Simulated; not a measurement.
# Calculated records

```
! title: NaTe3I (built on the sites of a database entry of KIO3): from the cell to its phonons
! method: DFT PBE+D4, scalar-relativistic, plane waves, PAW
! program: unnamed code
! settings of one run: cutoff 420 eV, 6×6×6 k-mesh, 2×2×2 q-mesh, Gaussian occupations, smearing width 0.01 eV
! cost: 2 runs, 8.9 min in all on 8 threads of Arm Neoverse V2, shared host (the runs of this entry)
! notes: The structure was built from a prototype and need not be the compound’s stable phase. The program’s warnings: phonon interpolation lacks quadrupole term and vibrations at or below zero. The program warns that the interpolation holds no quadrupole term, so branches close to Γ can be off in this crystal. Spin-orbit coupling is left out, which can matter for the heavy elements here. In the phonons the program treats the change of the C6 weights of the dispersion term with coordination only in part. The starting cell was built on a prototype and not taken from a measurement, so the phase need not exist. [rest of the remark cut]
! space group (within 0.01 Å): R3m
! volume per atom: 40.1 Å³
! gap on the k-mesh: 0.173 eV
! highest optical mode at the zone centre (no LO-TO term): 230 cm⁻¹
! lowest optical zone-centre mode: -31.7 cm⁻¹
! lowest mode on the q mesh (acoustic modes at Γ apart): -37.0 cm⁻¹
! highest frequency on the path or at a solved wavevector: 240 cm⁻¹
! imaginary modes on the 2×2×2 q mesh: yes
CELL_PARAMETERS angstrom
4.27517 2.46827 3.16455
-4.27517 2.46827 3.16455
0.00000 -4.93654 3.16456
ATOMIC_POSITIONS crystal
Na 0.03035 0.03035 0.03035
I 0.72263 0.72263 0.72263
Te 0.42782 0.09627 0.42782
Te 0.42782 0.42782 0.09627
Te 0.09627 0.42782 0.42782
```

[Logs are printed without paths, hosts, clocks, repeated set-up lines and the standing remarks that a program may print on its own settings, such as how far it seeks lower states.]

[Hosts, paths, dates, database ids (printed as entryN), source tags and the programs' standing remarks are cut or masked in the printed files.]
